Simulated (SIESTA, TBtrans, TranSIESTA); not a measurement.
# 5 layers of BaO(001) between Ca(100) leads (relaxed at zero bias, lead layers held): electron transport, part 3 of 5

How does 5 layers of BaO(001) between Ca(100) leads (relaxed at zero bias, lead layers held) carry current as the voltage rises? The current runs along the third cell vector; the first and last atoms are layers of the leads.

SIESTA 5.4.2, TranSIESTA 5.4.2 and TBtrans 5.4.2; PBE, numerical atomic orbitals (DZP), PseudoDojo norm-conserving files converted to PSML; Green functions with half-infinite leads (the session's first sound run).

So far. Step 3 (One principal layer of the lead): SIESTA lists orbital radii in bohr. The longest on the lead's atoms, 8.41 bohr, is 4.45 Å, so two such orbitals overlap up to 8.90 Å; the nearest atoms of layers two apart are 14.07 Å apart. The projectors of the pseudopotentials let the Hamiltonian reach a little farther than the overlap. Step 4 (The junction at zero bias): The open region is not held to a fixed charge; it ends 0.015 electron over neutrality, which is small.

## (5) T(E) at 0 V

This step: PBE, numerical atomic orbitals (DZP), PseudoDojo norm-conserving files converted to PSML; open system by non-equilibrium Green functions (TBtrans 5.4.2).

T(E) comes from the Green function of the saved Hamiltonian with both leads attached, energy by energy.

File TBT.fdf:

```
TS.Voltage 0 eV
%block TBT.k
  14 0 0 0.0
  0 14 0 0.0
  0 0 1 0.0
%endblock TBT.k
%block TBT.Contour.line
  from -1.02 eV to 1.02 eV
  delta 0.04 eV
  method mid-rule
%endblock TBT.Contour.line
TBT.T.Bulk true
TBT.DOS.Gf true
TBT.T.Eig 0
TBT.Elecs.Eta 0.0001 eV
%include DEV.fdf
```

The run is started by

```console
OMP_NUM_THREADS=1 mpirun -n 8 tbtrans TBT.fdf > main.tbt0.out
```

The log of the run:

```text
[set-up: chosen lines alone; mixer, timer, moment and ruler lines and repeats of a warning are left out throughout]
                           *  WELCOME TO TBtrans  *
reinit: Reading from file TBT.fdf
reinit: System Label: DEV
tbt: Number of transport k-points = 100
tbt: Electronic temperature (reference)             =  300.0000 K
tbt: No applied bias
tbt:           >> Electrodes <<
tbt: >> Left
tbt:   Chemical shift                               =    0.000000 eV
tbt:   Electronic temperature                       =  300.000000 K
tbt:   Electrode self-energy imaginary Eta          =  0.1000E-03 eV
tbt: >> Right
tbt:   Chemical shift                               =    0.000000 eV
tbt:   Electronic temperature                       =  300.000000 K
tbt:   Electrode self-energy imaginary Eta          =  0.1000E-03 eV
ts:              >> TBtrans contour <<
 Left principal cell is perfect!
 Right principal cell is perfect!
Region (15): [A]-device
  [ 5 -- 19 ]
  [ 1 -- 4 ]
  [ 20 -- 23 ]
  [ 16 -- 19 ]
Region (3): [TRI] device region
tbt: [memory] sum of electrode and sparse: 2.257 MB
tbt: Estimated file size of DEV.TBT.nc: 4.482 MB
[...]
Currents (ensure entire Fermi function window):
Left -> Right, V [V] / I [A]:  0.00000     V /  0.00000     A
Left -> Right, V [V] / P [W]:  0.00000     V /  0.00000     W
```

Wall time 13 s (8 MPI ranks of Arm Neoverse N1, shared host); peak memory 0.3 GiB.

Numbers from this step:

| Quantity | Value |
| --- | --- |
| transmission at the Fermi level | 0.001527 |
| open channels of the lead | 1.331 |
| conductance | 0.001538 G₀ |
| conductance per area | 7.82e11 S/m² |
| thermopower | -21.03 μV/K |

One spin. The transmission by energy, zero at the Fermi level:

```csv
energy (eV),transmission
-1.000,4.4e-4
-0.920,4.4e-4
-0.880,4.4e-4
-0.800,4.3e-4
-0.720,4.5e-4
-0.640,4.6e-4
-0.600,4.7e-4
-0.520,5.0e-4
-0.440,5.4e-4
-0.360,6.1e-4
-0.320,6.5e-4
-0.240,7.7e-4
-0.160,9.3e-4
-0.120,0.00104
-0.040,0.00134
0.000,0.00153
0.040,0.00175
0.120,0.00213
0.160,0.00131
0.240,5.0e-4
0.320,2.9e-4
0.360,2.5e-4
0.440,3.2e-4
0.520,0.00284
0.600,0.00912
0.640,0.0133
0.720,0.0238
0.800,0.0353
0.880,0.0445
0.920,0.0475
1.000,0.0503
```

At the mean Fermi level; k in fractions of b1, b2. Transmission by k, the first 40 of 100 rows:

```csv
k1,k2,weight,t
-0.4286,0,0.0102,5.58e-5
-0.3571,0,0.0102,8.92e-5
-0.2857,0,0.0102,1.52e-4
-0.2143,0,0.0102,5.49e-4
-0.1429,0,0.0102,0.003524
-0.07143,0,0.0102,0.02649
0,0,0.005102,0.07404
0.5,0,0.005102,4.38e-5
-0.4286,0.07143,0.0102,5.35e-5
-0.3571,0.07143,0.0102,1.11e-4
-0.2857,0.07143,0.0102,1.65e-4
-0.2143,0.07143,0.0102,5.67e-4
-0.1429,0.07143,0.0102,0.002651
-0.07143,0.07143,0.0102,0.0127
0,0.07143,0.0102,0.02649
0.07143,0.07143,0.0102,0.0127
0.1429,0.07143,0.0102,0.002651
0.2143,0.07143,0.0102,5.67e-4
0.2857,0.07143,0.0102,1.65e-4
0.3571,0.07143,0.0102,1.11e-4
0.4286,0.07143,0.0102,5.35e-5
0.5,0.07143,0.0102,4.13e-5
-0.4286,0.1429,0.0102,5.88e-5
-0.3571,0.1429,0.0102,1.98e-4
-0.2857,0.1429,0.0102,1.76e-4
-0.2143,0.1429,0.0102,5.18e-4
-0.1429,0.1429,0.0102,0.001282
-0.07143,0.1429,0.0102,0.002651
0,0.1429,0.0102,0.003524
0.07143,0.1429,0.0102,0.002651
0.1429,0.1429,0.0102,0.001282
0.2143,0.1429,0.0102,5.18e-4
0.2857,0.1429,0.0102,1.76e-4
0.3571,0.1429,0.0102,1.98e-4
0.4286,0.1429,0.0102,5.88e-5
0.5,0.1429,0.0102,4.53e-5
-0.4286,0.2143,0.0102,1.19e-4
-0.3571,0.2143,0.0102,6.14e-12
-0.2857,0.2143,0.0102,1.16e-4
-0.2143,0.2143,0.0102,3.36e-4
```

Mulliken DOS an atom, one spin over height of the atomic layer and energy from the Fermi level.

Ten even steps from '_' (0.000 states/eV) to '@' (0.437 states/eV), each cell a mean:
```
**%%__________%%++%%
##@@__________%%**%%
**%%__________%%++##
##@@__________%%**##
%%@@__________%%##%%
##@@__________@@%%%%
++**__________**==**
**##__________**++**
**##__________##****
**##__________%%%%%%
**##__________**++**
####__________##++**
**##__________######
**##__________@@@@@@
++**__________##**##
++**__________****##
**##__________######
****__________##%%##
**##__________**++++
**##__________****++
**##__________####**
++**__________****++
```
Columns: height of the atomic layer (Å) from 12.3 to 36.8; rows upwards: energy from the Fermi level (eV) from -1 to 1.

One spin. Open channels of the lead against energy, zero at the Fermi level:

```csv
energy (eV),open channels of the lead
-1.000,1.11
-0.960,1.15
-0.880,1.23
-0.840,1.23
-0.800,1.11
-0.720,1.23
-0.680,1.15
-0.640,1.21
-0.560,1.29
-0.520,1.29
-0.440,1.17
-0.400,1.17
-0.360,1.21
-0.280,1.21
-0.240,1.29
-0.200,1.29
-0.120,1.29
-0.080,1.29
-0.040,1.33
0.000,1.33
0.040,1.29
0.080,1.29
0.120,1.37
0.200,1.30
0.240,1.25
0.280,1.25
0.360,1.15
0.400,1.15
0.440,1.23
0.520,1.33
0.560,1.45
0.640,1.51
0.680,1.53
0.720,1.53
0.800,1.47
0.840,1.60
0.880,1.64
0.960,1.60
1.000,1.60
```

One spin; device region. Density of states, device against energy, zero at the Fermi level; read off at these points:

energy (eV), density of states, device (states/eV) and a bar from the least value:
```
   -1.000       1.31 #
   -0.920       1.56 #######
   -0.880       1.72 ###########
   -0.800       1.43 ####
   -0.720       1.52 ######
   -0.640       1.68 ##########
   -0.600       1.72 ###########
   -0.520       1.80 #############
   -0.440       1.54 ######
   -0.360       1.82 #############
   -0.320       1.47 #####
   -0.240       1.71 ##########
   -0.200       2.51 ##############################
   -0.160       1.85 ##############
   -0.120       1.61 ########
   -0.040       1.65 #########
    0.000       1.63 #########
    0.040       1.52 ######
    0.120       2.11 ####################
    0.160       1.70 ##########
    0.240       1.51 ######
    0.280       2.14 #####################
    0.320       1.44 ####
    0.360       1.28 
    0.440       1.51 ######
    0.520       2.26 ########################
    0.600       2.02 ##################
    0.640       2.00 ##################
    0.720       1.77 ############
    0.800       1.89 ###############
    0.880       1.95 ################
    0.920       2.18 ######################
    1.000       1.85 ##############
```

The conductance is 0.00154 G0. The thermopower is negative, since T(E) rises through the Fermi level. By hand: With G0 = 2e²/h = 77.48 µS, G = 0.00154 × 77.48 µS = 0.119 µS, a resistance of 8.39 MΩ a cell. Mott's formula S = −(π²k²T/3e) d ln T/dE has the factor 7.33 µV/K × eV at 300 K; T(−0.05 eV) = 0.001299 and T(+0.05 eV) = 0.001809 give a slope of 3.32 per eV and S ≈ -24.3 µV/K, against -21.0 from the full integral. Per area that is a resistance of 1.28 Ω µm². The largest transmission lies at normal incidence, 0.074.

[end of part 3 of 5]

[Logs are printed without paths, hosts, clocks, repeated set-up lines and the standing remarks that a program may print on its own settings, such as how far it seeks lower states.]

[Hosts, paths, dates, database ids (printed as entryN), source tags and the programs' standing remarks are cut or masked in the printed files.]

[The hand estimate by Mott's formula is printed only where it lies within 25 % of the full integral.]
